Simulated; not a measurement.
# Quasiparticle gap of Si2WN4 (MoSi2N4 type monolayer)

How far does one-shot GW move the PBEsol gap of Si2WN4 (MoSi2N4 type monolayer)?

Method: PBEsol, then G0W0 on it, plane waves, PAW.

This is a report of a sequence of runs, with most program output left out.

### Step 1. The structure

The cell holds 7 atoms: 1 W, 4 N and 2 Si. Cell: a = 2.910 Å, b = 2.910 Å, c = 41.200 Å, α = 90.0°, β = 90.0°, γ = 120.0°. It derives from N4Si2W1. Vacuum lies along c.

Structure file:

```xyz
7
Lattice="2.9100 0.0000 0.0000 -1.4550 2.5201 0.0000 0.0000 0.0000 41.2000" Properties=species:S:1:pos:R:3
W     0.0000    0.0000   20.6000
N     0.0000    1.6801   21.8500
N     0.0000    1.6801   19.3500
Si    0.0000    1.6801   23.6000
Si    0.0000    1.6801   17.6000
N     1.4550    0.8400   24.1000
N     1.4550    0.8400   17.1000
```

The start is a generated structure, not a measured one. At the settings of the band run the largest force is still 0.08 eV/Å. Spin-orbit coupling is left out unless a step names it. The Coulomb interaction is cut off across the vacuum.

The logs state that the PAW files were generated under PBE.

### Step 2. Relaxation

The structure is relaxed first.

This step: DFT, PBEsol-D3(BJ), plane waves, PAW; PAW set soft_1.

input.yaml reads:

```yaml
crystal:
  lattice:
    - [2.91, 0.0, 0.0]
    - [-1.455, 2.520133925, 0.0]
    - [0.0, 0.0, 41.2]
  atoms:
    - { symbol: W, position: [0.0, 0.0, 0.5] }
    - { symbol: "N", position: [0.3333333333, 0.6666666667, 0.5303398058] }
    - { symbol: "N", position: [0.3333333333, 0.6666666667, 0.4696601942] }
    - { symbol: Si, position: [0.3333333333, 0.6666666667, 0.572815534] }
    - { symbol: Si, position: [0.3333333333, 0.6666666667, 0.427184466] }
    - { symbol: "N", position: [0.6666666667, 0.3333333333, 0.5849514563] }
    - { symbol: "N", position: [0.6666666667, 0.3333333333, 0.4150485437] }
  periodic: [true, true, false]
kpoints:
  mp_grid: { grid: [9, 9, 1] }
hamiltonian:
  xc: pbesol
  dispersion: d3bj
  pseudopotentials: { kind: paw, paw: { folder: soft_1 }, xc_functional: pbe }
scf:
  occupations: { method: fermi_dirac, width: 0.02 }
relax:
  f_tol: 0.01
  max_steps: 100
  cell: {}
output:
  write_density: true
  write_potential: true
  elf: true
  volumetric_format: npy
```

Started as:

```console
$ dft run input.yaml --threads 2 --pin off --max-ram 92160MiB --backend cuda --events-out ev --progress --plain --runs-dir out --devices 1 --max-vram 13GiB
```

Elapsed: 27 s, on 1 × NVIDIA H100 80GB HBM3 (shared by 6 runs) with 2 threads of AMD EPYC 7R13 (Zen 3), shared host; peak memory 0.99 GiB; 28 s of CPU time.

The steps of the relaxation:

```
step  energy less that of the first step (eV)  largest force component (eV/Å)  volume (Å³)
   1                                   0.0000                          0.3060       302.14
   2                                  -0.0378                          0.2833       298.05
   3                                  -0.0427                          0.0422       296.34
   4                                  -0.0429                          0.0259       296.66
   5                                  -0.0429                          0.0166       296.67
   6                                  -0.0429                          0.0003       296.68
  7*                                  -0.0407                          0.0002       296.68
   8                                  -0.0408                          0.0001       296.63
  9*                                  -0.0408                          0.0001       296.63
```

Relaxation steps marked * repeat the geometry before them on a plane-wave basis chosen anew for their cell, so energy and pressure can jump there.

The run keeps the 12 symmetry operations that it works with, so distortions that break them were not tested.

```
cell as run  before  after  change
      a (Å)   2.910  2.883  -0.9 %
      b (Å)   2.910  2.883  -0.9 %
```

The atoms that moved most (Å, along periodic axes as changes of fractional coordinates times the final cell, across vacuum about the mean position):

```
atom     dx     dy      dz  length
 Si4  0.000  0.000  -0.022   0.022
 Si5  0.000  0.000   0.022   0.022
  N6  0.000  0.000  -0.015   0.015
  N7  0.000  0.000   0.015   0.015
  N2  0.000  0.000  -0.007   0.007
  N3  0.000  0.000   0.007   0.007
```

The program's warnings for this run: band table not solved further; xc potential rough in thin density.

### Step 3. Bands along the symmetry lines

Levels along a band path and on the mesh show where this functional puts the band edges.

This step: DFT, PBEsol, plane waves, PAW; PAW set soft_1.

The cell differs from the one that the last finished run ended in (c 41.200 → 37.100 Å).

input.yaml reads:

```yaml
crystal:
  lattice:
    - [2.8833109625, 0.0, 0.0]
    - [-1.4416554812, 2.4970205405, 0.0]
    - [0.0, 0.0, 37.1]
  atoms:
    - { symbol: W, position: [0.0, 0.0, 0.5] }
    - { symbol: "N", position: [0.3333333333, 0.6666666667, 0.5334937754] }
    - { symbol: "N", position: [0.3333333333, 0.6666666667, 0.4665062246] }
    - { symbol: Si, position: [0.3333333333, 0.6666666667, 0.5802640851] }
    - { symbol: Si, position: [0.3333333333, 0.6666666667, 0.4197359149] }
    - { symbol: "N", position: [0.6666666667, 0.3333333333, 0.5939483431] }
    - { symbol: "N", position: [0.6666666667, 0.3333333333, 0.4060516569] }
  periodic: [true, true, false]
kpoints:
  mp_grid: { grid: [9, 9, 1] }
  band_path:
    path:
      - [0, 0, 0]
      - [0.5, 0, 0]
      - [0.3333333333333, 0.3333333333333, 0]
      - [0, 0, 0]
    npoints: 10
hamiltonian:
  xc: pbesol
  pseudopotentials: { kind: paw, paw: { folder: soft_1 }, xc_functional: pbe }
scf:
  occupations: { method: fermi_dirac, width: 0.02 }
  n_extra_bands: 6
output:
  eigenvalues: true
  forces: true
  stress: true
  write_density: true
  write_potential: true
  elf: true
  volumetric_format: npy
```

It took 9.7 s on 1 × NVIDIA H100 80GB HBM3 (shared by 6 runs) with 2 threads; peak memory 0.99 GiB; 8.4 s of CPU time.

This step gave:

```yaml
filled_bands: 21
gap: 2.092 eV
valence_top_at: Γ
conduction_bottom_at: K
least_direct_gap: 2.438 eV
cell_height: 37.1 Å
thickness_between_outer_atoms: 6.971 Å
ionisation_potential_top_face: 5.180 eV
electron_affinity_top_face: 3.088 eV
```

Over mesh and path the gap is 2.092 eV, from k = Γ to k = (0.333, 0.333, 0.000). The least direct gap found is 2.438 eV, at k = (0.333, 0.333, 0.000). The program's warnings for this run: xc potential rough in thin density.

The electronic bands at the labelled points (eV, zero at the top of the highest nominally filled band):

```
  point  band 18  band 19  band 20  band 21  band 22  band 23  band 24  band 25
      Γ    -2.87    -2.87    -2.70     0.00     2.96     2.96     3.63     3.63
halfway    -3.63    -3.33    -2.62    -1.29     2.99     3.13     3.61     4.74
      M    -3.12    -2.38    -2.26    -1.33     2.15     2.68     4.17     4.22
halfway    -3.68    -2.81    -2.41    -0.86     3.07     3.54     3.90     4.76
      K    -3.52    -2.87    -2.57    -0.35     2.09     4.79     4.96     5.21
halfway    -3.29    -3.06    -2.67    -1.45     2.98     3.53     3.98     5.07
      Γ    -2.87    -2.87    -2.70     0.00     2.96     2.96     3.63     3.63
```

ELF in the ca plane at fractional y = 0.667, with atoms of N and Si within 0.2 Å of it. It is the smooth field of the valence electrons, not physical close to the nuclei.

Ten even steps from '0' (0.00) to '9' (0.84), each cell a mean:
```
00000000001367887311221353122113788763100000
00000000001367887311221353122113788763100000
00000000000246887334664232476433788642000000
00000000000124653378898314898873356420000000
00000000000012223499548525845994322210000000
00000000000012223499438525834994322210000000
00000000000024553379888414888973355420000000
00000000000246886335774222477533688642000000
```
Columns run along c (16.0 Å, from fractional 0.27 to 0.70 of the cell), rows up along a (2.9 Å). Atoms in or near the plane, at fractional coordinates: N at (0.53, 0.33), N at (0.47, 0.33), Si at (0.58, 0.33), Si at (0.42, 0.33).

Valence density in the ca plane at fractional y = 0.667, with atoms of N and Si within 0.2 Å of it. It is the smooth field of the valence electrons, not physical close to the nuclei.

Ten steps, logarithmic in the rise over the least value, from '0' (0.0 e/Å³) to '9' (3.4 e/Å³), each cell a mean:
```
00000000000000000013566543344567754433456653
00000000000000000013566543334567754433456653
00000000000000000013456554456666666554456653
00000000000000000012455555788765678876555542
00000000000000000012344356899965689997534442
00000000000000000012344357899965689997534442
00000000000000000012455556789865678876545542
00000000000000000012456554566666666654456643
```
Columns run along c (16.0 Å, from fractional 0.20 to 0.63 of the cell), rows up along a (2.9 Å). Atoms in or near the plane, at fractional coordinates: N at (0.53, 0.33), N at (0.47, 0.33), Si at (0.58, 0.33), Si at (0.42, 0.33).

### Step 4. G0W0 on the 9×9×1 mesh

G0W0 replaces the xc potential by a self-energy built once from the orbitals of the start. Levels are corrected in the window of bands that the input names, at points of the mesh.

This step: G0W0 on PBEsol, plane waves, PAW; PAW set soft_1.

input.yaml, the sections that differ from step 3:

```yaml
kpoints:
  mp_grid: { grid: [9, 9, 1] }
scf:
  occupations: { method: fixed }
  convergence: { dr2_threshold: 1.0e-10 }
gw:
  n_empty_bands: 317
  ecut_chi: 65.0
  qp_bands: [v2, c2]
  qp_kpoints: band_edges
  screening: { model: contour_deformation }
# crystal, hamiltonian: as in step 3
# output: removed
```

Wall time 53 s (1 × NVIDIA H100 80GB HBM3 (shared by 6 runs) with 2 threads); peak memory 1.7 GiB.

Numbers from this step:

```
bands summed                                    : 338
plane waves in the screening matrix             : 283
q-points in the mesh                            : 81
G0W0 gap over the corrected points              : 3.048 eV
k of the valence top                            : 0, 0, 0
k of the conduction bottom                      : 0.3333, 0.3333, 0
starting gap on the mesh                        : 2.092 eV
Z at the valence top                            : 0.7808
Z at the conduction bottom                      : 0.7826
least direct G0W0 gap over the corrected points : 3.361 eV
```

Over 9 of 12 irreducible mesh points the G0W0 gap is 3.048 eV, from k = Γ to k = (0.333, 0.333, 0.000). The PBEsol gap of this run on the mesh is 2.092 eV. The two states that bound the G0W0 gap lie that far apart at the start, so the correction of the gap is 3.048 − 2.092 = +0.956 eV.

Labels follow the order of the start: v1 is the top filled band, c1 the lowest empty one; levels that stay degenerate share a row, the window can cut a multiplet, doubted levels are not marked in this list, bands outside the window were not corrected, and the list may be a part of the corrected levels. Levels before and after the correction, in eV, zero at the valence-band top of each column:

```
           conduction bottom  valence top
Kohn-Sham               2.09         0.00
     G0W0               3.05         0.00
```

```
                        level  occupation  energy (eV)
Kohn-Sham                Γ v2           2       -2.700
Kohn-Sham                Γ v1           2        0.000
Kohn-Sham             Γ c1-c2           0        2.961
Kohn-Sham  (0.333 0.333 0) v2           2       -2.572
Kohn-Sham  (0.333 0.333 0) v1           2       -0.346
Kohn-Sham  (0.333 0.333 0) c1           0        2.092
Kohn-Sham  (0.333 0.333 0) c2           0        4.792
     G0W0                Γ v2           2       -3.185
     G0W0                Γ v1           2        0.000
     G0W0             Γ c1-c2           0        4.057
     G0W0  (0.333 0.333 0) v2           2       -3.222
     G0W0  (0.333 0.333 0) v1           2       -0.313
     G0W0  (0.333 0.333 0) c1           0        3.048
     G0W0  (0.333 0.333 0) c2           0        5.849
```

The parts of the quasiparticle energy for the two states that bound the G0W0 gap, in eV on the run's own scale (QP = start + Σx + Σc − Vxc, with Σc at the quasiparticle energy):

```
             edge                      k  band   start       Σx      Σc      Vxc      Z      QP
      valence top                      Γ    21  −5.180  −20.626   1.082  −19.589  0.781  −5.134
conduction bottom  (0.333, 0.333, 0.000)    22  −3.088  −16.720  −3.187  −20.908  0.783  −2.086
```

### Step 5. Spin-orbit coupling in PBEsol

This run has two-component orbitals with spin-orbit coupling.

This step: DFT, PBEsol with spin-orbit coupling, plane waves, PAW; PAW set soft_1.

Edit input.yaml of step 4 so:

```diff
@@ -16,13 +16,17 @@
   mp_grid: { grid: [9, 9, 1] }
+  band_path:
+    path: [[0.0, 0.0, 0.0], [0.5, 0.0, 0.0], [0.3333333333, 0.3333333333, 0.0]]
+    npoints: 1
 hamiltonian:
   xc: pbesol
-  pseudopotentials: { kind: paw, paw: { folder: soft_1 }, xc_functional: pbe }
+  pseudopotentials: { kind: paw_fr, paw: { folder: soft_1 }, xc_functional: pbe }
 scf:
   occupations: { method: fixed }
-  convergence: { dr2_threshold: 1.0e-10 }
-gw:
-  n_empty_bands: 317
-  ecut_chi: 65.0
-  qp_bands: [v2, c2]
-  qp_kpoints: band_edges
-  screening: { model: contour_deformation }
+  n_extra_bands: 12
+magnetization:
+  noncollinear: true
+  spin_orbit: true
+output:
+  eigenvalues: true
+  forces: true
+  stress: true
```

Elapsed: 10 s, on 1 × NVIDIA H100 80GB HBM3 (shared by 6 runs) with 2 threads; peak memory 1 GiB; 11 s of CPU time.

This step gave:

- gap: 2.078 eV
- valence top at: Γ
- conduction bottom at: K
- least direct gap: 2.218 eV
- cell height: 37.1 Å
- thickness between outer atoms: 6.971 Å
- ionisation potential (top face): 5.179 eV
- electron affinity (top face): 3.101 eV

Over mesh and listed points the gap is 2.078 eV, from k = Γ to k = (0.333, 0.333, 0.000). The least direct gap found is 2.218 eV, at k = (0.333, 0.333, 0.000). PBEsol+SOC against PBEsol: 2.078 − 2.092 = −0.014 eV, with the same mesh, set of files (read in its fully relativistic form for the spin-orbit run) and cutoff, and both edges at the same k points. The spin-orbit run sees mesh and listed points alone, so its gap is an upper bound: the coupling can move an edge off these points, the more so as this crystal has no centre of inversion, and the change over the zone, its sign included where it is small, is not known.

### Step 6. Side by side

Each gap is the least one over the points named; times are wall times on shared hosts, not benchmarks. A G0W0 time includes the run's own self-consistent start. Runs with listed points see these and the mesh alone, so an edge that moves elsewhere is missed. Rows marked * are further runs, not shown as steps, whose inputs differ from the G0W0 step on the same start in the columns given; solver thresholds can differ too.

```
       level   mesh       files, cutoff  bands summed, screening                           points  gap (eV)  valence top      conduction bottom  least direct gap (eV)   time
      PBEsol  9×9×1  soft_1 PAW, 420 eV                        -                    mesh and path     2.092            Γ  (0.333, 0.333, 0.000)                  2.438  9.7 s
  PBEsol+SOC  9×9×1  soft_1 PAW, 420 eV                        -           mesh and listed points     2.078            Γ  (0.333, 0.333, 0.000)                  2.218   10 s
G0W0@PBEsol*  9×9×1  soft_1 PAW, 420 eV               152, 36 eV  9 of 12 irreducible mesh points     3.116            Γ  (0.333, 0.333, 0.000)                  3.397   24 s
 G0W0@PBEsol  9×9×1  soft_1 PAW, 420 eV               338, 65 eV  9 of 12 irreducible mesh points     3.048            Γ  (0.333, 0.333, 0.000)                  3.361   53 s
```

### Step 7. Outcome

| Property | Result |
| --- | --- |
| PBEsol gap over mesh and path | 2.092 eV, from k = Γ to k = (0.333, 0.333, 0.000) |
| G0W0@PBEsol gap over 9 of 12 irreducible mesh points | 3.048 eV, from k = Γ to k = (0.333, 0.333, 0.000) |
| PBEsol+SOC gap over mesh and listed points | 2.078 eV |
| GW settings | 9×9×1 mesh, 317 empty bands, screening to 65 eV, PAW set soft_1 files |
| known limits | finite bands, screening cutoff and k mesh; no spin-orbit coupling in G0W0; screening cutoff under 40 eV in some runs |

Over 9 of 12 irreducible mesh points the G0W0 gap is 3.048 eV, from k = Γ to k = (0.333, 0.333, 0.000). The PBEsol gap of this run on the mesh is 2.092 eV. The two states that bound the G0W0 gap lie that far apart at the start, so the correction of the gap is 3.048 − 2.092 = +0.956 eV. The valence state moves by −5.134 − (−5.180) = +0.046 eV and the conduction state by −2.086 − (−3.088) = +1.002 eV, on the run's own scale; with 152 bands the edge states move by +0.354 and +1.378 eV, so the split between the edges depends on the bands and cutoff. Both edges that PBEsol shows over mesh and path lie at k points where levels were corrected. Levels at other points were not corrected, so a lower G0W0 gap elsewhere in the zone is not ruled out. From 152 bands and 36 eV to 338 bands and 65 eV the gap moves by 3.048 − 3.116 = −0.068 eV; bands and screening cutoff rise together, so their parts are not told apart. Two runs can't test a law of convergence, so the limit is not known. PBEsol+SOC against PBEsol: 2.078 − 2.092 = −0.014 eV, with the same mesh, set of files (read in its fully relativistic form for the spin-orbit run) and cutoff, and both edges at the same k points. The spin-orbit run sees mesh and listed points alone, so its gap is an upper bound: the coupling can move an edge off these points, the more so as this crystal has no centre of inversion, and the change over the zone, its sign included where it is small, is not known. What spin-orbit coupling does to the G0W0 levels was not computed, so no sum with the G0W0 gap is formed. The G0W0 runs are scalar-relativistic. No pair of G0W0 runs that differ in the mesh alone is shown (9×9×1 is a supercell whose nearest images lie 26 Å apart), so the error from the mesh is not known here. G0W0 is shown with one set of atomic data (soft_1 PAW), so the error from the files is not known here. A screening cutoff under 40 eV is crude: G0W0@PBEsol with 152 bands at 36 eV.

[Paths, hosts, dates, memory and timing lines, banners, echoed tables and standing remarks are left out of the program output.]

[Logs are printed without paths, hosts, clocks, repeated set-up lines and the standing remarks that a program may print on its own settings, such as how far it seeks lower states.]

[Runs of the session that timed out or met a known fault of the program may be left out.]

[Cells called generated may have been cut or substituted from an entry of the Crystallography Open Database or the Materials Project.]

[Hosts, paths, dates, database ids (printed as entryN), source tags and the programs' standing remarks are cut or masked in the printed files.]
